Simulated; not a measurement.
# Tetragonal SnO monolayer in a perpendicular field, part 2 of 4

Aim: how the tetragonal SnO monolayer screens a field along its normal, and what the field does to its bands. A positive field points along +c.

Plane-wave DFT, RPBE-D3(BJ), built-in PAW (the session's first sound run).

So far. Step 2 (Relaxation): The lattice constant a goes from 3.850 to 3.719 Å.

**3. Single point, field 0**

A sawtooth potential applies the field, turning back in the middle of the vacuum. With the dipole correction the typed value is the field outside the slab. The induced dipole is small, so the SCF threshold is tight.

The cell differs from the one that the last finished run ended in (c 26.628 → 20.355 Å).

input.yaml reads:

```yaml
crystal:
  lattice:
    - [3.7189106451, 0.0, 0.0]
    - [0.0, 3.7189106451, 0.0]
    - [0.0, 0.0, 20.3547145438]
  atoms:
    - { symbol: Sn, position: [0.5, 0.0, 0.4421580062] }
    - { symbol: O, position: [0.0, 0.0, 0.5] }
    - { symbol: O, position: [0.5, 0.5, 0.5] }
    - { symbol: Sn, position: [0.0, 0.5, 0.5578419938] }
kpoints:
  mp_grid: { grid: [12, 12, 1] }
  band_path:
    path: [[0, 0, 0], [0.5, 0, 0], [0.5, 0.5, 0], [0, 0, 0]]
    npoints: 16
hamiltonian:
  xc: rpbe
  dispersion: d3bj
scf:
  occupations: { method: fermi_dirac, width: 0.05 }
  convergence: { dr2_threshold: 1.0e-10 }
efield:
  axis: 3
  dipole_correction: true
  ramp_position: 0.97
  ramp_width: 0.06
  amplitude: 0
output:
  dos: { projected: true, e_range: [-6, 5] }
  bader: true
  write_potential: true
  write_density: true
  volumetric_format: npy
  elf: true
```

Started as:

```
> dft run input.yaml --threads 2 --pin off --max-ram 3072MiB --backend cpu --events-out ev --progress --plain --runs-dir out
```

Numbers of over 12 decimals in the logs are rounded to 6 here.

Log:

```text
[...]
Crystal: 4 atoms, lattice volume = 281.512 Å³
Basis set: ecut = 420 eV, 5493 PW (Γ)
Bands: 24, of which v1, the nominal top of the filled ones, is band 20 counted from 1 (19 counted from 0)
Symmetry: 8 space group operations
k-points: 28 of 144
[...]
SCF iter   1: F=—  HF=-13206.986170 eV  |F-HF|=—  |Δ(HF+E_count)|=         —  Δρ=1.75e-3  dr2=1.15e-2  ethr=1.77e-3  p=0.000 e·Å  D=1.43e-14 V/Å  ΔV_dip=-0.00 eV  dr2_dipole=8.90e-9  V_vac-E_F(+/−)=3.72/3.72 eV  ⟨swp⟩=7.4  Hψ=3294  notcnv=0
efield: sawtooth ramp at fractional position 0.9700 (set: `efield.ramp_position`, or a place that a band, a saddle search or an elastic batch's reference lends), width 0.0600; the density the first Hamiltonian is built on has a dipole p = 0.000 e·Å; the dipole correction subtracts the counter field D = 1.43e-14 V/Å, which shifts the + side's vacuum level by -0.00 eV against the − side's; the planar-averaged density in the ramp window peaks in size at 2.0e-5 e/Å³
[...]
SCF iter   2: F=—  HF=-13206.989218 eV  |F-HF|=—  |Δ(HF+E_count)|=   3.05e-3  Δρ=9.42e-4  dr2=3.10e-3  ethr=2.88e-5  p=0.000 e·Å  D=3.55e-5 V/Å  ΔV_dip=-0.00 eV  dr2_dipole=2.28e-8  V_vac-E_F(+/−)=3.82/3.82 eV  ⟨swp⟩=2.9  Hψ=1623  notcnv=0
[...]
SCF iter  10: F=-13206.991428 eV  HF=-13206.991428 eV  |F-HF|=7.28e-12  |Δ(HF+E_count)|=  3.40e-10  Δρ=5.27e-8  dr2=6.92e-12  ethr=1.00e-12  p=-0.000 e·Å  D=-7.49e-8 V/Å  ΔV_dip=0.00 eV  dr2_dipole=1.06e-13  V_vac-E_F(+/−)=3.84/3.84 eV  ⟨swp⟩=6.0  Hψ=2128  notcnv=0
SCF 1 converged in 10 iterations: F = -13206.991428 eV  dr2 = 6.92e-12
[...]
NSCF: frozen V_eff on 49 k-points
efield: sawtooth ramp at fractional position 0.9700 (kept from the solve that this one continues, or follows in the run), width 0.0600; the density the first Hamiltonian is built on has a dipole p = -0.000 e·Å; the dipole correction subtracts the counter field D = -7.49e-8 V/Å, which shifts the + side's vacuum level by +0.00 eV against the − side's; the planar-averaged density in the ramp window peaks in size at 2.5e-6 e/Å³
[...]
SCF converged after 10 iterations
Free energy (F): -13206.991428 eV
[...]
Internal energy: -13206.991428 eV  (E = F + TS)
E sigma→0 (E₀):  -13206.991428 eV
Fermi energy:    -0.248119 eV
Dipole field:    D = 0.000000 V/Å  (p = 0.000000 e·Å, saw-weighted, corrected)
Work function:   Φ+ = 3.8401 eV   Φ− = 3.8401 eV
Levels:          The Fermi level and band energies are counted from a zero that moves with the ramp; work functions are not
[...]
--- Band table (eV; the first three rows and the last of 28) ---
  k-point 0: bands = [... 16 lower, -4.1415, -3.6266, -3.6266, -1.9790, 1.5637, 1.7295, 3.4084, 3.4410]
  k-point 1: bands = [... 16 lower, -4.2385, -3.6935, -3.6185, -1.9634, 1.7290, 1.8718, 3.4960, 3.5015]
  k-point 2: bands = [... 16 lower, -4.4289, -3.8862, -3.5912, -1.9254, 2.1599, 2.2287, 3.0060, 3.7632]
  k-point 27: bands = [... 16 lower, -2.9549, -2.9549, -2.3999, -2.3999, 1.4059, 1.4059, 3.5383, 3.5383]
--- Bader charges: 4 sites ---
  site symbol  charge [e]  shift [e]
     0     Sn      1.2964     0.0036
     1      O     -1.2964     0.0036
     2      O     -1.2963     0.0036
     3     Sn      1.2964     0.0036
  estimated error of the sums over rays = 3.8e-4 e
```

Elapsed: 62 s, on 2 threads of Arm Neoverse N1, shared host; peak memory 0.53 GiB.

Reading the cycles: dr2 is the Hartree energy of the density residual (eV), the measure of convergence; HF is the Harris–Foulkes estimate of the energy, which meets the free energy F at convergence.

Numbers from this step:

```
gap on the k-mesh                  : 3.201 eV
dipole along the normal            : 4.59e-7 e·Å
gap along the path                 : 3.188 eV
smallest direct gap along the path : 3.404 eV
ionisation energy, upper face      : 5.459 eV
electron affinity, upper face      : 2.271 eV
gap, the smaller of path and mesh  : 3.188 eV
```

Running mean over a fixed 2.7 Å (it still follows the layers) of the planar mean; the ramp of the sawtooth is left out. Table of electron's electrostatic potential energy less the Fermi level by z:

| z (Å) | electron's electrostatic potential energy less the Fermi level (eV) |
| --- | --- |
| 2.83 | 3.84 |
| 3.25 | 3.84 |
| 3.68 | 3.84 |
| 3.96 | 3.84 |
| 4.38 | 3.84 |
| 4.81 | 3.84 |
| 5.23 | 3.83 |
| 5.65 | 3.80 |
| 5.94 | 3.76 |
| 6.36 | 3.60 |
| 6.78 | 3.13 |
| 7.21 | 2.14 |
| 7.63 | 1.19 |
| 8.06 | 0.242 |
| 8.34 | -0.651 |
| 8.76 | -2.50 |
| 9.19 | -4.31 |
| 9.61 | -5.17 |
| 10.04 | -5.08 |
| 10.32 | -5.08 |
| 10.74 | -5.17 |
| 11.17 | -4.31 |
| 11.59 | -2.50 |
| 12.01 | -0.651 |
| 12.30 | 0.242 |
| 12.72 | 1.19 |
| 13.15 | 2.14 |
| 13.57 | 3.13 |
| 13.99 | 3.60 |
| 14.42 | 3.76 |
| 14.70 | 3.80 |
| 15.12 | 3.83 |
| 15.55 | 3.84 |
| 15.97 | 3.84 |
| 16.40 | 3.84 |
| 16.68 | 3.84 |
| 17.10 | 3.84 |
| 17.53 | 3.84 |

The density of states has structure finer than the step of the table below, so its rows give means over 0.2 eV, whole bins alone (the curve runs from -6 to 3.37 eV). Peaks (eV: height): -5.78: 3.97, -3.60: 3.39, -3.33: 3.36, -1.64: 12.3, 1.72: 10.1.

The density of states by energy, zero at the Fermi level of the run, which the smearing sets inside the gap; means over each step:

| energy (eV) | density of states (states/eV a cell) |
| --- | --- |
| -5.8 | 3.38 |
| -5.6 | 3.07 |
| -5.4 | 2.22 |
| -5.2 | 1.42 |
| -5.0 | 1.47 |
| -4.8 | 1.97 |
| -4.6 | 1.76 |
| -4.4 | 1.69 |
| -4.2 | 1.72 |
| -4.0 | 1.66 |
| -3.8 | 1.54 |
| -3.6 | 2.69 |
| -3.4 | 2.40 |
| -3.2 | 3.06 |
| -3.0 | 2.70 |
| -2.8 | 2.41 |
| -2.6 | 1.34 |
| -2.4 | 1.56 |
| -2.2 | 2.12 |
| -2.0 | 2.21 |
| -1.8 | 2.88 |
| -1.6 | 3.99 |
| -1.4 | 0 |
| -1.2 | 0 |
| -1.0 | 0 |
| -0.8 | 0 |
| -0.6 | 0 |
| -0.4 | 0 |
| -0.2 | 0 |
| 0.0 | 0 |
| 0.2 | 0 |
| 0.4 | 0 |
| 0.6 | 0 |
| 0.8 | 0 |
| 1.0 | 0 |
| 1.2 | 0 |
| 1.4 | 0 |
| 1.6 | 2.24 |
| 1.8 | 5.01 |
| 2.0 | 2.92 |
| 2.2 | 2.35 |
| 2.4 | 2.56 |
| 2.6 | 2.55 |
| 2.8 | 1.34 |
| 3.0 | 1.21 |
| 3.2 | 1.48 |

Projected DOS per atom over height of the atomic layer and energy from the Fermi level. Layers: Sn O2 Sn from below.

Ten even steps from '0' (0.00 states/eV) to '9' (1.55 states/eV), each cell a mean:
```
202
414
515
929
101
000
000
000
000
000
000
434
525
313
242
171
151
040
040
040
141
272
```
Columns: height of the atomic layer (Å) from 9 to 11.4; rows upwards: energy from the Fermi level (eV) from -5.96 to 3.31.

The electronic bands at the labelled points (eV, zero at the Fermi level of the run, which the smearing sets inside the gap):

| point | band 17 | band 18 | band 19 | band 20 | band 21 | band 22 | band 23 | band 24 |
| --- | --- | --- | --- | --- | --- | --- | --- | --- |
| Γ | -3.89 | -3.38 | -3.38 | -1.73 | 1.81 | 1.98 | 3.66 | 3.69 |
| halfway | -4.42 | -3.93 | -3.22 | -1.65 | 2.58 | 2.75 | 2.99 | 3.95 |
| X | -5.13 | -5.13 | -2.14 | -2.14 | 1.67 | 1.67 | 4.62 | 4.62 |
| halfway | -3.61 | -3.61 | -2.12 | -2.12 | 1.76 | 1.76 | 4.25 | 4.25 |
| M | -2.71 | -2.71 | -2.15 | -2.15 | 1.65 | 1.65 | 3.79 | 3.79 |
| halfway | -4.91 | -3.22 | -3.00 | -1.63 | 2.09 | 3.36 | 3.49 | 3.76 |
| Γ | -3.89 | -3.38 | -3.38 | -1.73 | 1.81 | 1.98 | 3.66 | 3.69 |

ELF in the ca plane at fractional y = 0.000, with atoms of Sn and O within 0.2 Å of it. It is the smooth field of the valence electrons, not physical close to the nuclei.

Ten even steps from '0' (0.00) to '9' (0.95), each cell a mean:
```
00000000000000001121148768620000000000000000
00000000000000246764225887410000000000000000
00000000000013689864322343100000000000000000
00000000000036999852101110000000000000000000
00000000000148999741001200000000000000000000
00000000000147999752001200000000000000000000
00000000000025899853212221000000000000000000
00000000000001468864323675300000000000000000
00000000000000013442237888510000000000000000
00000000000000000000158648620000000000000000
```
Columns run along c (16.0 Å, from fractional 0.08 to 0.86 of the cell), rows up along a (3.7 Å). Atoms in or near the plane, at fractional coordinates: Sn at (0.44, 0.50), O at (0.50, 0.00).

Electrostatic potential energy in the ca plane at fractional y = 0.000, with atoms of Sn and O within 0.2 Å of it. With pseudopotentials it is smooth inside the atoms' cores, unlike the true potential.

Values in eV, 6 rows by 16 columns, each cell a mean:
```
  4   4   4   4   4   3   2  -2 -16  -6   2   3   3   4   4   4
  4   4   4   4   4   3  -2 -14  -8   1   2   3   3   4   4   4
  4   4   4   4   4   3  -7   1 -11   1   2   3   3   4   4   4
  4   4   4   4   4   3  -6  -4 -11   1   2   3   3   4   4   4
  4   4   4   4   4   3   0 -11  -8   0   2   3   3   4   4   4
  4   4   4   4   4   3   2   0 -18  -9   1   3   3   4   4   4
```
Columns run along c (16.0 Å, from fractional 0.08 to 0.86 of the cell; values clipped at the 3rd and 97th percentile), rows up along a (3.7 Å). Atoms in or near the plane, at fractional coordinates: Sn at (0.44, 0.50), O at (0.50, 0.00).

Valence density in the ca plane at fractional y = 0.000, with atoms of Sn and O within 0.2 Å of it. It is the smooth field of the valence electrons, not physical close to the nuclei.

Values in units of 1e0 e/Å³, 6 rows by 16 columns, each cell a mean:
```
0.0 0.0 0.0 0.0 0.0 0.0 0.1 0.2 2.8 1.1 0.1 0.0 0.0 0.0 0.0 0.0
0.0 0.0 0.0 0.0 0.0 0.0 0.2 1.2 0.6 0.2 0.0 0.0 0.0 0.0 0.0 0.0
0.0 0.0 0.0 0.0 0.0 0.0 0.6 8.3 1.5 0.0 0.0 0.0 0.0 0.0 0.0 0.0
0.0 0.0 0.0 0.0 0.0 0.0 0.5 5.7 1.1 0.1 0.0 0.0 0.0 0.0 0.0 0.0
0.0 0.0 0.0 0.0 0.0 0.0 0.1 0.6 0.8 0.3 0.0 0.0 0.0 0.0 0.0 0.0
0.0 0.0 0.0 0.0 0.0 0.0 0.0 0.2 3.9 1.6 0.1 0.0 0.0 0.0 0.0 0.0
```
Columns run along c (16.0 Å, from fractional 0.08 to 0.86 of the cell), rows up along a (3.7 Å). Atoms in or near the plane, at fractional coordinates: Sn at (0.44, 0.50), O at (0.50, 0.00).

The gap is 3.19 eV, with the valence edge 5.46 eV and the conduction edge 2.27 eV under the upper vacuum level.

**4. Atoms held, field 0.1 V/Å**

input.yaml: that of step 3 with these lines changed.

```diff
@@ -26,6 +26,4 @@
   ramp_width: 0.06
-  amplitude: 0
+  amplitude: 0.1
 output:
-  dos: { projected: true, e_range: [-6, 5] }
-  bader: true
   write_potential: true
@@ -33,2 +31 @@
   volumetric_format: npy
-  elf: true
```

Log:

```text
[...]
Crystal: 4 atoms, lattice volume = 281.512 Å³
Basis set: ecut = 420 eV, 5493 PW (Γ)
Bands: 24, of which v1, the nominal top of the filled ones, is band 20 counted from 1 (19 counted from 0)
Symmetry: 8 space group operations
k-points: 28 of 144
[...]
--- Band table (eV; the first three rows and the last of 28) ---
  k-point 0: bands = [... 16 lower, -4.1425, -3.6275, -3.6275, -1.9800, 1.5444, 1.7408, 3.1214, 3.6686]
  k-point 1: bands = [... 16 lower, -4.2394, -3.6944, -3.6195, -1.9643, 1.7052, 1.8866, 3.2068, 3.6800]
  k-point 2: bands = [... 16 lower, -4.4299, -3.8871, -3.5923, -1.9262, 2.1141, 2.2624, 3.0034, 3.4929]
  k-point 27: bands = [... 16 lower, -2.9574, -2.9543, -2.4265, -2.3750, 1.4046, 1.4046, 3.5377, 3.5377]
[key lines of the parts left out:]
SCF converged after 13 iterations
Free energy (F): -13206.993298 eV
Fermi energy:    -0.250169 eV
Dipole field:    D = 0.024040 V/Å  (p = 0.037401 e·Å, saw-weighted, corrected)
```

Elapsed: 41 s, on 2 threads; peak memory 0.52 GiB.

The dipole is 0.0374 e·Å, and the gap 3.187 eV.

**5. Single point, field -0.1 V/Å**

input.yaml: that of step 4 with these lines changed.

```diff
@@ -26,3 +26,3 @@
   ramp_width: 0.06
-  amplitude: 0.1
+  amplitude: -0.1
 output:
```

Log:

```text
[...]
Crystal: 4 atoms, lattice volume = 281.512 Å³
Basis set: ecut = 420 eV, 5493 PW (Γ)
Bands: 24, of which v1, the nominal top of the filled ones, is band 20 counted from 1 (19 counted from 0)
Symmetry: 8 space group operations
k-points: 28 of 144
[...]
--- Band table (eV; the first three rows and the last of 28) ---
  k-point 0: bands = [... 16 lower, -4.1425, -3.6275, -3.6275, -1.9800, 1.5444, 1.7408, 3.1214, 3.6686]
  k-point 1: bands = [... 16 lower, -4.2394, -3.6944, -3.6195, -1.9643, 1.7052, 1.8866, 3.2068, 3.6800]
  k-point 2: bands = [... 16 lower, -4.4299, -3.8871, -3.5923, -1.9262, 2.1141, 2.2624, 3.0034, 3.4929]
  k-point 27: bands = [... 16 lower, -2.9574, -2.9543, -2.4265, -2.3750, 1.4046, 1.4046, 3.5377, 3.5377]
[key lines of the parts left out:]
SCF converged after 13 iterations
Free energy (F): -13206.993298 eV
Fermi energy:    -0.250169 eV
Dipole field:    D = -0.024041 V/Å  (p = -0.037401 e·Å, saw-weighted, corrected)
```

It took 40 s on 2 threads; peak memory 0.51 GiB; 73 s of CPU time.

The dipole is -0.0374 e·Å, and the gap 3.187 eV.

**6. Atoms held, field 0.2 V/Å**

input.yaml: that of step 5 with these lines changed.

```diff
@@ -26,3 +26,3 @@
   ramp_width: 0.06
-  amplitude: -0.1
+  amplitude: 0.2
 output:
```

Log:

```text
[...]
Crystal: 4 atoms, lattice volume = 281.512 Å³
Basis set: ecut = 420 eV, 5493 PW (Γ)
Bands: 24, of which v1, the nominal top of the filled ones, is band 20 counted from 1 (19 counted from 0)
Symmetry: 8 space group operations
k-points: 28 of 144
[...]
--- Band table (eV; the first three rows and the last of 28) ---
  k-point 0: bands = [... 16 lower, -4.1453, -3.6303, -3.6303, -1.9829, 1.4938, 1.7657, 2.7790, 3.7337]
  k-point 1: bands = [... 16 lower, -4.2423, -3.6972, -3.6225, -1.9670, 1.6462, 1.9166, 2.8691, 3.6898]
  k-point 2: bands = [... 16 lower, -4.4328, -3.8899, -3.5955, -1.9285, 2.0293, 2.3087, 2.9891, 3.1682]
  k-point 27: bands = [... 16 lower, -2.9618, -2.9556, -2.4547, -2.3518, 1.4007, 1.4007, 3.5359, 3.5359]
[key lines of the parts left out:]
SCF converged after 13 iterations
Free energy (F): -13206.998910 eV
Fermi energy:    -0.256436 eV
Dipole field:    D = 0.048105 V/Å  (p = 0.074838 e·Å, saw-weighted, corrected)
```

The job ended after 42 s (2 threads; peak memory 0.52 GiB; 77 s of CPU time).

The dipole is 0.0748 e·Å, and the gap 3.185 eV.

**7. Single point, field -0.2 V/Å**

input.yaml: that of step 6 with these lines changed.

```diff
@@ -26,3 +26,3 @@
   ramp_width: 0.06
-  amplitude: 0.2
+  amplitude: -0.2
 output:
```

Log:

```text
[...]
Crystal: 4 atoms, lattice volume = 281.512 Å³
Basis set: ecut = 420 eV, 5493 PW (Γ)
Bands: 24, of which v1, the nominal top of the filled ones, is band 20 counted from 1 (19 counted from 0)
Symmetry: 8 space group operations
k-points: 28 of 144
[...]
--- Band table (eV; the first three rows and the last of 28) ---
  k-point 0: bands = [... 16 lower, -4.1453, -3.6303, -3.6303, -1.9829, 1.4938, 1.7657, 2.7790, 3.7337]
  k-point 1: bands = [... 16 lower, -4.2423, -3.6972, -3.6225, -1.9670, 1.6462, 1.9166, 2.8691, 3.6898]
  k-point 2: bands = [... 16 lower, -4.4328, -3.8899, -3.5955, -1.9285, 2.0293, 2.3087, 2.9891, 3.1682]
  k-point 27: bands = [... 16 lower, -2.9618, -2.9556, -2.4547, -2.3518, 1.4007, 1.4007, 3.5359, 3.5359]
[key lines of the parts left out:]
SCF converged after 13 iterations
Free energy (F): -13206.998910 eV
Fermi energy:    -0.256436 eV
Dipole field:    D = -0.048105 V/Å  (p = -0.074839 e·Å, saw-weighted, corrected)
```

Wall time 41 s (2 threads); peak memory 0.52 GiB; 74 s of CPU time.

The dipole is -0.0748 e·Å, and the gap 3.185 eV.

**8. Single point, field 0.35 V/Å**

input.yaml: that of step 7 with these lines changed.

```diff
@@ -26,4 +26,6 @@
   ramp_width: 0.06
-  amplitude: -0.2
+  amplitude: 0.35
 output:
+  dos: { projected: true, e_range: [-6, 5] }
+  bader: true
   write_potential: true
@@ -31 +33,2 @@
   volumetric_format: npy
+  elf: true
```

Log:

```text
[...]
Crystal: 4 atoms, lattice volume = 281.512 Å³
Basis set: ecut = 420 eV, 5493 PW (Γ)
Bands: 24, of which v1, the nominal top of the filled ones, is band 20 counted from 1 (19 counted from 0)
Symmetry: 8 space group operations
k-points: 28 of 144
[...]
k-point 2: bands = [... 16 lower, -4.4407, -3.8978, -3.6045, -1.9350, 1.8403, 2.3675, 2.6339, 3.0017]
  k-point 27: bands = [... 16 lower, -2.9720, -2.9613, -2.5001, -2.3204, 1.3899, 1.3899, 3.5308, 3.5308]
--- Bader charges: 4 sites ---
  site symbol  charge [e]  shift [e]
     0     Sn      1.2787     0.0036
     1      O     -1.2962     0.0036
     2      O     -1.2961     0.0036
     3     Sn      1.3136     0.0036
  estimated error of the sums over rays = 3.9e-4 e
[key lines of the parts left out:]
SCF converged after 13 iterations
Free energy (F): -13207.014356 eV
Fermi energy:    -0.274387 eV
Dipole field:    D = 0.084301 V/Å  (p = 0.131150 e·Å, saw-weighted, corrected)
```

The job ended after 66 s (2 threads; peak memory 0.52 GiB).

The dipole is 0.131 e·Å, and the gap 3.154 eV.

**9. Response, atoms held**

This step: plane-wave DFT, RPBE-D3(BJ), built-in PAW; response to a field along the normal, atoms held.

The dipoles give the slope, and the difference of two potentials shows where the field is screened.

This step gave:

```
equivalent conductor thickness p/(ε₀AE) : 4.893 Å
distance between the outer atoms        : 2.355 Å
```

Table of dipole of the cell by applied field:

| applied field (V/Å) | dipole of the cell (e·Å) |
| --- | --- |
| -0.200 | -0.0748 |
| -0.100 | -0.0374 |
| 0.000 | 4.6e-7 |
| 0.100 | 0.0374 |
| 0.200 | 0.0748 |
| 0.350 | 0.131 |

Local field over the applied field, running mean. From the potentials at -0.1 and 0.1 V/Å; running mean over 2.5 Å. Local field over applied field against z:

| z (Å) | local field over applied field |
| --- | --- |
| 4.10 | 0.998 |
| 4.38 | 0.996 |
| 4.81 | 0.990 |
| 5.09 | 0.983 |
| 5.37 | 0.971 |
| 5.80 | 0.941 |
| 6.08 | 0.906 |
| 6.36 | 0.855 |
| 6.78 | 0.748 |
| 7.07 | 0.663 |
| 7.35 | 0.576 |
| 7.77 | 0.452 |
| 8.06 | 0.372 |
| 8.34 | 0.297 |
| 8.76 | 0.206 |
| 9.05 | 0.169 |
| 9.33 | 0.147 |
| 9.75 | 0.130 |
| 10.04 | 0.125 |
| 10.32 | 0.125 |
| 10.60 | 0.130 |
| 11.03 | 0.147 |
| 11.31 | 0.169 |
| 11.59 | 0.206 |
| 12.01 | 0.297 |
| 12.30 | 0.372 |
| 12.58 | 0.452 |
| 13.00 | 0.576 |
| 13.29 | 0.663 |
| 13.57 | 0.748 |
| 13.99 | 0.855 |
| 14.28 | 0.906 |
| 14.56 | 0.941 |
| 14.98 | 0.971 |
| 15.27 | 0.983 |
| 15.55 | 0.990 |
| 15.97 | 0.996 |
| 16.26 | 0.998 |

Electrons, planar mean, per unit field. Table of induced electron density by z:

| z (Å) | induced electron density (e/Å³ per V/Å) |
| --- | --- |
| 4.10 | 1.1e-5 |
| 4.38 | 2.0e-5 |
| 4.81 | 4.8e-5 |
| 5.09 | 8.4e-5 |
| 5.37 | 1.5e-4 |
| 5.80 | 3.1e-4 |
| 6.08 | 4.9e-4 |
| 6.36 | 7.7e-4 |
| 6.78 | 0.00148 |
| 7.07 | 0.00217 |
| 7.35 | 0.00286 |
| 7.77 | 0.00299 |
| 8.06 | 0.00192 |
| 8.34 | 3.0e-4 |
| 8.76 | 1.3e-4 |
| 9.05 | 7.0e-4 |
| 9.33 | 7.7e-4 |
| 9.75 | 6.8e-5 |
| 10.04 | -8.1e-4 |
| 10.32 | 8.1e-4 |
| 10.60 | -6.8e-5 |
| 11.03 | -7.7e-4 |
| 11.31 | -7.0e-4 |
| 11.59 | -1.3e-4 |
| 12.01 | -3.0e-4 |
| 12.30 | -0.00192 |
| 12.58 | -0.00299 |
| 13.00 | -0.00286 |
| 13.29 | -0.00217 |
| 13.57 | -0.00148 |
| 13.99 | -7.7e-4 |
| 14.28 | -4.9e-4 |
| 14.56 | -3.1e-4 |
| 14.98 | -1.5e-4 |
| 15.27 | -8.4e-5 |
| 15.55 | -4.8e-5 |
| 15.97 | -2.0e-5 |
| 16.26 | -1.1e-5 |

The smaller of the gaps on the path and on the k-mesh, counted as 0 under 0.03 eV; in a wide-gap layer a fall can come from a state in the tilted vacuum. The gap by applied field:

| applied field (V/Å) | gap (eV) |
| --- | --- |
| -0.200 | 3.18 |
| -0.100 | 3.19 |
| 0.000 | 3.19 |
| 0.100 | 3.19 |
| 0.200 | 3.18 |
| 0.350 | 3.15 |

By hand: between -0.1 and 0.1 V/Å the dipole changes by 0.07480 e·Å, a slope of 0.3740 e·Å²/V. A perfect conductor of thickness t has p = ε₀AEt, so t = 180.95 × 0.3740 / 13.830 = 4.89 Å (e/ε₀ = 180.95 V·Å, A in Å²).

The induced dipole is that of a conductor 4.89 Å thick.

[end of part 2 of 4]

[Logs are printed without paths, hosts, clocks, repeated set-up lines and the standing remarks that a program may print on its own settings, such as how far it seeks lower states.]

[Hosts, paths, dates, database ids (printed as entryN), source tags and the programs' standing remarks are cut or masked in the printed files.]

[Maps of the electrostatic potential energy from the program leave out the sawtooth potential of an applied field or a dipole correction, so their vacuum need not be flat; planar profiles and work functions include it.]

[The density of states shown here was stored with 400 of the rows of the run's finer table, so its peaks can read low, often by over a quarter, or be missed, and its means over a window can be off by a tenth or more.]
